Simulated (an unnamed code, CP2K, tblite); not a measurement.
## CP2K runs on random packing of 36SiO2-27SiC-38C (mol %) (89 atoms)

Aim: run random packing of 36SiO2-27SiC-38C (mol %) (89 atoms) in CP2K and see how near its forces come to a plane-wave reference.

Program: CP2K 2026.2. Level of theory: the method is named at each step. Results are calculated unless marked as measured.

### Step 1. Starting point

The cell holds 89 atoms: 28 Si, 32 O and 29 C. Cell: a = 10.100 Å, b = 10.100 Å, c = 10.100 Å, α = 90.0°, β = 90.0°, γ = 90.0°. 89 atoms (28 Si, 32 O, 29 C) packed at random in a cube at 2.65 g/cm³ and pushed apart as soft spheres, cations and anions kept from their own kind; a start for melting by ab initio MD, not an equilibrated structure. Then every atom was moved at random, 0.03 Å r.m.s. a Cartesian component.

The yardstick, on the same geometry:

```
method                 : Kohn-Sham DFT, PBE, PAW, plane waves (unnamed code); cutoff 420 eV, Γ point, fermi-dirac smearing of 0.05 eV; PAW set soft_2
r.m.s. force component : 1.582 eV/Å
longest force          : 7.762 eV/Å
pressure               : -3.761 GPa
SCF cycles             : 10
time                   : 21 s on 4 threads of Arm Neoverse N1, shared host
CPU time               : 79 s
```

### Step 2. PBE, DZVP-MOLOPT-SR, 600/50 Ry, diagonalisation

Method: Kohn-Sham DFT, PBE, GTH-PBE pseudopotentials, Gaussian and plane waves, DZVP-MOLOPT-SR-GTH, diagonalisation.

Contents of input.inp:

```
&GLOBAL
  PROJECT cell
  RUN_TYPE ENERGY_FORCE
  PRINT_LEVEL LOW
&END GLOBAL
&FORCE_EVAL
  METHOD QS
  STRESS_TENSOR ANALYTICAL
  &DFT
    BASIS_SET_FILE_NAME BASIS_MOLOPT
    POTENTIAL_FILE_NAME GTH_POTENTIALS
    &MGRID
      CUTOFF 600
      REL_CUTOFF 50
      NGRIDS 5
    &END MGRID
    &QS
      EPS_DEFAULT 1.0E-12
    &END QS
    &SCF
      SCF_GUESS ATOMIC
      EPS_SCF 1.0E-06
      MAX_SCF 200
      ADDED_MOS 43
      &DIAGONALIZATION
        ALGORITHM STANDARD
      &END DIAGONALIZATION
      &SMEAR ON
        METHOD FERMI_DIRAC
        ELECTRONIC_TEMPERATURE [K] 580
      &END SMEAR
      &MIXING
        METHOD BROYDEN_MIXING
        ALPHA 0.15
        NBROYDEN 8
      &END MIXING
      &PRINT
        &RESTART OFF
        &END RESTART
      &END PRINT
    &END SCF
    &XC
      &XC_FUNCTIONAL PBE
      &END XC_FUNCTIONAL
    &END XC
    &PRINT
      &MULLIKEN ON
      &END MULLIKEN
      &HIRSHFELD ON
        SHAPE_FUNCTION DENSITY
      &END HIRSHFELD
      &MO ON
        EIGENVALUES T
        OCCUPATION_NUMBERS T
        MO_INDEX_RANGE 199 222
        &EACH
          QS_SCF 0
        &END EACH
        ADD_LAST NUMERIC
      &END MO
    &END PRINT
  &END DFT
  &SUBSYS
    &CELL
      A 10.09990 0.00000 0.00000
      B 0.00000 10.09990 0.00000
      C 0.00000 0.00000 10.09990
    &END CELL
    &COORD
      Si 1.51458 1.22825 7.68663
      Si 5.39304 5.53434 2.92079
      Si 8.34949 6.20053 1.14038
      Si 0.41399 7.08902 6.74108
      Si 9.77276 3.65647 8.59441
      Si 4.66131 1.80071 6.50716
      Si 9.07557 4.75837 4.65898
      Si 2.94937 2.71910 3.34347
      Si 6.85258 3.55456 3.97774
      Si 7.73117 1.59498 7.29536
      Si 0.39228 5.31083 0.17281
      Si 2.61204 3.47830 8.10032
      Si 3.96977 7.21375 1.21502
      Si 8.04871 6.59180 8.60471
      Si 6.27840 4.22186 0.88829
      Si 0.80789 0.04161 9.79862
      Si 1.06291 1.82081 1.41075
      Si 1.10897 1.02635 4.18126
      Si 6.06842 8.43291 3.46063
      Si 5.22842 8.91336 6.08256
      Si 3.83402 0.65851 2.15168
      Si 5.00339 6.40374 5.82320
      Si 4.41335 4.11773 4.75180
      Si 2.33823 8.15729 9.60763
      Si 9.62339 7.42120 3.92038
      Si 7.35535 4.62788 6.93934
      Si 2.10623 4.34770 5.76987
      Si 1.50085 5.08974 2.97058
      O 4.83371 0.25482 8.15112
      O 5.60514 6.72603 1.71819
      O 10.03203 6.00126 1.86454
      O 9.56026 5.73977 8.95851
      O 1.59508 7.54362 5.06015
      O 1.07099 7.12780 10.00516
      O 9.91820 5.63342 5.92359
      O 7.49170 7.44696 0.17321
      O 9.56834 1.12493 9.77539
      O 4.56132 3.14874 3.08188
      O 7.50453 2.35843 2.97210
      O 10.06899 0.49843 1.83596
      O 6.80077 9.93073 6.40081
      O 9.23010 8.55906 1.90535
      O 6.33264 6.49777 4.00774
      O 7.07165 9.81619 3.20510
      O 1.61901 5.33729 7.50382
      O 6.05459 2.50841 1.10382
      O 2.87514 4.19621 1.70759
      O 8.61915 8.74510 7.30738
      O 9.67510 9.29777 4.38952
      O 3.23964 6.23497 2.74859
      O 5.25003 2.62486 5.13368
      O 3.98128 7.73864 9.08072
      O 0.59004 2.67880 3.59385
      O 6.34183 7.19274 6.55241
      O 3.00553 9.78206 7.10578
      O 5.18721 0.24482 0.30603
[... 29 atom lines left out ...]
      C 2.02685 6.47535 8.12951
      C 4.44638 3.98502 7.05589
      C 3.54224 9.97567 0.10888
      C 7.77329 3.63970 9.43684
    &END COORD
    &KIND Si
      BASIS_SET DZVP-MOLOPT-SR-GTH-q4
      POTENTIAL GTH-PBE-q4
    &END KIND
    &KIND O
      BASIS_SET DZVP-MOLOPT-SR-GTH-q6
      POTENTIAL GTH-PBE-q6
    &END KIND
    &KIND C
      BASIS_SET DZVP-MOLOPT-SR-GTH-q4
      POTENTIAL GTH-PBE-q4
    &END KIND
  &END SUBSYS
  &PRINT
    &FORCES ON
    &END FORCES
    &STRESS_TENSOR ON
    &END STRESS_TENSOR
  &END PRINT
&END FORCE_EVAL
```

Launch:

```bash
$ OMP_NUM_THREADS=1 mpirun -np 4 cp2k.psmp -i input.inp > output.txt
```

Numbers of over 12 decimals in the logs are rounded to 6 here.

The program printed:

```text
CP2K| version string:                                       CP2K version 2026.2
 CP2K| Input file name                                                 input.inp
 GLOBAL| Basis set file name                                        BASIS_MOLOPT
 GLOBAL| Potential file name                                      GTH_POTENTIALS
 GLOBAL| Run type                                                   ENERGY_FORCE
 GLOBAL| Total number of message passing processes                             4
 GLOBAL| Number of threads for this process                                    1
 TOTAL NUMBERS AND MAXIMUM NUMBERS
  Total number of            - Atomic kinds:                                   3
                             - Atoms:                                         89
                             - Shell sets:                                    89
                             - Shells:                                       445
                             - Primitive Cartesian functions:                417
                             - Cartesian basis functions:                   1246
                             - Spherical basis functions:                   1157
  Maximum angular momentum of- Orbital basis functions:                        2
                             - Local part of the GTH pseudopotential:          2
                             - Non-local part of the GTH pseudopotential:      2
 SCF PARAMETERS         Density guess:                                    ATOMIC
                        max_scf:                                             200
                        eps_scf:                                        1.00E-06
                        added MOs                                        43    0
                        Mixing method:                            BROYDEN_MIXING
                                                charge density mixing in g-space
                        Smear method:                                FERMI_DIRAC
                        Electronic temperature [K]:                        580.0
                        Electronic temperature [a.u.]:                  1.84E-03
                        Accuracy threshold:                             1.00E-10
 Extrapolation method: initial_guess
 Number of electrons:                                                        420
 Number of occupied orbitals:                                                210
 Number of molecular orbitals:                                               253
 Number of orbital functions:                                               1157
 Number of independent orbital functions:                                   1157
 SCF WAVEFUNCTION OPTIMIZATION
  Step     Update method      Convergence         Total energy    Change
     1 NoMix/Diag. 0.15E+00    0.93809400      -785.6547567024 -7.86E+02
     2 Broy./Diag. 0.15E+00    0.32357129      -740.2356727982  4.54E+01
     3 Broy./Diag. 0.15E+00    0.40876361      -767.7356728972 -2.75E+01
     4 Broy./Diag. 0.15E+00    0.31683083      -788.3871622938 -2.07E+01
[...]
22 Broy./Diag. 0.15E+00    0.00000103      -782.1121137374 -2.36E-05
    23 Broy./Diag. 0.15E+00    0.00000070      -782.1120950754  1.87E-05
  *** SCF run converged in    23 steps ***
  Electronic density on regular grids:       -419.9999999999        0.0000000001
  Core density on regular grids:              419.9999999996       -0.0000000004
  Total charge density on r-space grids:       -0.0000000003
  Total charge density g-space grids:          -0.0000000003
  Overlap energy of the core charge distribution:               1.11784e-07
  Self energy of the core charge distribution:              -2002.777644
  Core Hamiltonian energy:                                    547.619053
  Hartree energy:                                             864.486789
  Exchange-correlation energy:                               -191.428943
  Electronic entropic energy:                                  -0.011350
  Fermi energy:                                                 0.227924
  Total energy:                                              -782.112095
  Total energy (extrapolated to T->0):                       -782.106420
 MO| EIGENVALUES AND OCCUPATION NUMBERS
 MO|
 MO|  Index      Eigenvalue [a.u.]        Eigenvalue [eV]             Occupation
 MO|    199               0.203217               5.529819               1.999997
 MO|    200               0.205094               5.580885               1.999992
 MO|    201               0.207178               5.637600               1.999975
[...]
MO|    221               0.249690               6.794423               0.000014
 MO|    222               0.253207               6.890111               0.000002
 MO| Sum:                                                             420.000000
 MO| E(Fermi):            0.227924 a.u.          6.202125 eV
 !-----------------------------------------------------------------------------!
                     Mulliken Population Analysis
 #  Atom  Element  Kind  Atomic population                           Net charge
       1     Si       1          3.730783                              0.269217
       2     Si       1          3.789215                              0.210785
       3     Si       1          3.708923                              0.291077
[...]
88     C        3          3.936764                              0.063236
      89     C        3          4.047983                             -0.047983
 # Total charge                            420.000000                  0.000000
 !-----------------------------------------------------------------------------!
 !-----------------------------------------------------------------------------!
                           Hirshfeld Charges
  #Atom  Element  Kind  Ref Charge     Population                    Net charge
      1       Si     1       4.000          3.806                         0.194
      2       Si     1       4.000          3.807                         0.193
      3       Si     1       4.000          3.768                         0.232
[...]
88       C      3       4.000          4.047                        -0.047
     89       C      3       4.000          4.169                        -0.169
  Total Charge                                                           -0.000
 !-----------------------------------------------------------------------------!
 ENERGY| Total FORCE_EVAL ( QS ) energy [hartree]           -782.112072
 FORCES| Atomic forces [hartree/bohr]
 FORCES|   Atom     x               y               z               |f|
 FORCES|      1  3.21370146E-04 -1.69701606E-02  2.27225996E-03   1.71246254E-02
 FORCES|      2 -2.53039946E-03 -6.09919909E-02 -2.04351163E-02   6.43740620E-02
 FORCES|      3 -2.82878246E-02  1.01958553E-02  5.85022752E-02   6.57774482E-02
[...]
FORCES|     88 -2.91154778E-02  1.25492901E-02  3.80745728E-02   4.95466328E-02
 FORCES|     89 -1.20225581E-03 -2.30644085E-02 -1.12116579E-02   2.56732085E-02
 FORCES| Sum    -3.20223709E-03  3.64057194E-03 -6.87210589E-03
 FORCES| Total atomic force                                       8.41034635E-03
 STRESS| Analytical stress tensor [bar]
 STRESS|                        x                   y                   z
 STRESS|      x       -2.98645528684E+04  -1.79076446453E+04   3.88509122534E+04
 STRESS|      y       -1.79076446453E+04  -3.40822386406E+04  -3.92656655447E+03
 STRESS|      z        3.88509122534E+04  -3.92656655447E+03  -4.41901577043E+04
 STRESS| 1/3 Trace                                            -3.60456497378E+04
```

Banners, paths, timers and routine set-up lines are dropped from the logs unmarked, and long logs keep their key lines alone; longer cuts are marked.

Against the reference:

```
r.m.s. force component                  : 1.599 eV/Å
r.m.s. difference of force components   : 131.4 meV/Å
longest difference of force vectors     : 456.6 meV/Å
force difference over r.m.s. force      : 8.308 %
slope of forces against the reference's : 1.008
correlation of force components         : 0.9967
pressure                                : -3.605 GPa
pressure difference                     : 0.1561 GPa
```

Length of the force difference by element (eV/Å):

```
element  atoms  mean  most
      C     29  0.23  0.46
      O     32  0.19  0.40
     Si     28  0.20  0.39
```

The surroundings of O53, picked at random, nearest first, numbered as they follow in the input and with coordinates relative to it.

```
atom      x      y      z  distance (Å)  Hirshfeld charge (e)     Fx     Fy  Fz (eV/Å)
 O53   0.00   0.00   0.00          0.00                 -0.21  -1.08  -1.40      -1.06
 C84  -1.18   0.40  -1.32          1.81                 -0.01   3.21  -0.69       0.53
Si18   0.52  -1.65   0.59          1.83                  0.27  -2.22  -0.61       1.26
 Si8   2.36   0.04  -0.25          2.37                  0.16   0.26  -0.63      -0.61
Si17   0.47  -0.86  -2.18          2.39                  0.17  -1.45   1.41      -0.04
Si28   0.91   2.41  -0.62          2.65                  0.21  -0.35   1.28       0.54
 C70  -1.40  -1.30   2.09          2.83                 -0.03   0.40  -0.49       2.47
 Si7  -1.61   2.08   1.07          2.84                  0.18   0.42  -0.77       0.41
 O40  -0.62  -2.18  -1.76          2.87                 -0.17   0.78   1.61       1.99
 C82  -0.63   1.08   2.62          2.91                 -0.09  -0.55   0.69      -0.22
```

Forces lie 8.3 % from the reference's.

### Step 3. BLYP, DZVP-MOLOPT-SR, 600/50 Ry, diagonalisation

Method: Kohn-Sham DFT, BLYP, GTH-BLYP pseudopotentials, Gaussian and plane waves, DZVP-MOLOPT-SR-GTH, diagonalisation.

input.inp: that of step 2 with these lines changed.

```diff
@@ -42,3 +42,3 @@
     &XC
-      &XC_FUNCTIONAL PBE
+      &XC_FUNCTIONAL BLYP
       &END XC_FUNCTIONAL
@@ -69,3 +69,28 @@
     &COORD
-[... 89 atom lines left out: the same atoms as in the first run ...]
+      SCALED
+      Si 0.14996 0.12161 0.76106
+      Si 0.53397 0.54796 0.28919
+      Si 0.82669 0.61392 0.11291
+      Si 0.04099 0.70189 0.66744
+      Si 0.96761 0.36203 0.85094
+      Si 0.46152 0.17829 0.64428
+      Si 0.89858 0.47113 0.46129
+      Si 0.29202 0.26922 0.33104
+      Si 0.67848 0.35194 0.39384
+      Si 0.76547 0.15792 0.72232
+      Si 0.03884 0.52583 0.01711
+      Si 0.25862 0.34439 0.80202
+      Si 0.39305 0.71424 0.12030
+      Si 0.79691 0.65266 0.85196
+      Si 0.62163 0.41801 0.08795
+      Si 0.07999 0.00412 0.97017
+      Si 0.10524 0.18028 0.13968
+      Si 0.10980 0.10162 0.41399
+      Si 0.60084 0.83495 0.34264
+      Si 0.51767 0.88252 0.60224
+[... 65 atom lines left out ...]
+      C 0.20068 0.64113 0.80491
+      C 0.44024 0.39456 0.69861
+      C 0.35072 0.98770 0.01078
+      C 0.76964 0.36037 0.93435
     &END COORD
@@ -73,3 +98,3 @@
       BASIS_SET DZVP-MOLOPT-SR-GTH-q4
-      POTENTIAL GTH-PBE-q4
+      POTENTIAL GTH-BLYP-q4
     &END KIND
@@ -77,3 +102,3 @@
       BASIS_SET DZVP-MOLOPT-SR-GTH-q6
-      POTENTIAL GTH-PBE-q6
+      POTENTIAL GTH-BLYP-q6
     &END KIND
@@ -81,3 +106,3 @@
       BASIS_SET DZVP-MOLOPT-SR-GTH-q4
-      POTENTIAL GTH-PBE-q4
+      POTENTIAL GTH-BLYP-q4
     &END KIND
```

The program printed:

```text
CP2K| version string:                                       CP2K version 2026.2
 CP2K| Input file name                                                 input.inp
 GLOBAL| Basis set file name                                        BASIS_MOLOPT
 GLOBAL| Potential file name                                      GTH_POTENTIALS
[... lines left out ...]
 Number of electrons:                                                        420
[... lines left out ...]
  Step     Update method      Convergence         Total energy    Change
[... lines left out ...]
  *** SCF run converged in    23 steps ***
[... lines left out ...]
  Fermi energy:                                                 0.240643
  Total energy:                                              -779.845793
  Total energy (extrapolated to T->0):                       -779.840269
[... lines left out ...]
 MO| E(Fermi):            0.240643 a.u.          6.548235 eV
[... lines left out ...]
 ENERGY| Total FORCE_EVAL ( QS ) energy [hartree]           -779.845771
[... lines left out ...]
 FORCES|      1  1.82249892E-03 -1.68481752E-02  3.33333053E-03   1.72711784E-02
 FORCES|      2  1.22225347E-03 -5.78007474E-02 -2.03410138E-02   6.12876590E-02
 FORCES|      3 -2.85610387E-02  1.29119320E-02  6.00829620E-02   6.77673464E-02
[...]
FORCES|     88 -3.03783167E-02  1.19873756E-02  4.11534747E-02   5.25371086E-02
 FORCES|     89 -1.09097594E-03 -2.24764662E-02 -1.19475551E-02   2.54779480E-02
 FORCES| Sum     6.38542272E-03 -6.79639205E-03  2.28159325E-02
 FORCES| Total atomic force                                       2.46481510E-02
 STRESS| Analytical stress tensor [bar]
 STRESS|                        x                   y                   z
 STRESS|      x        2.91870680399E+04  -1.85745484077E+04   3.97157489724E+04
 STRESS|      y       -1.85745484077E+04   2.12634771651E+04  -2.06402588098E+03
 STRESS|      z        3.97157489724E+04  -2.06402588098E+03   1.38239181988E+04
 STRESS| 1/3 Trace                                             2.14248211346E+04
```

Compared with the plane-wave run:

```yaml
r_m_s_force_component: 1.625 eV/Å
r_m_s_difference_of_force_components: 197.2 meV/Å
longest_difference_of_force_vectors: 769.2 meV/Å
force_difference_over_r_m_s_force: 12.47 %
slope_of_forces_against_the_reference_s: 1.02
correlation_of_force_components: 0.9928
pressure: 2.143 GPa
pressure_difference: 5.903 GPa
```

Against the first run (8.3 %), the force difference from the reference is 12 %; the model has changed, so this is no error of the program alone.

The forces add up to 1.3 eV/Å instead of zero, usually a sign of too coarse a grid.

(Continued in part 2 of 3.)

[Also dropped from logs without a mark: logging warnings of Python, and SIESTA's first energy breakdown and zero terms.]

[Logs are printed without paths, hosts, clocks, repeated set-up lines and the standing remarks that a program may print on its own settings, such as how far it seeks lower states.]

[Hosts, paths, dates, database ids (printed as entryN), source tags and the programs' standing remarks are cut or masked in the printed files.]
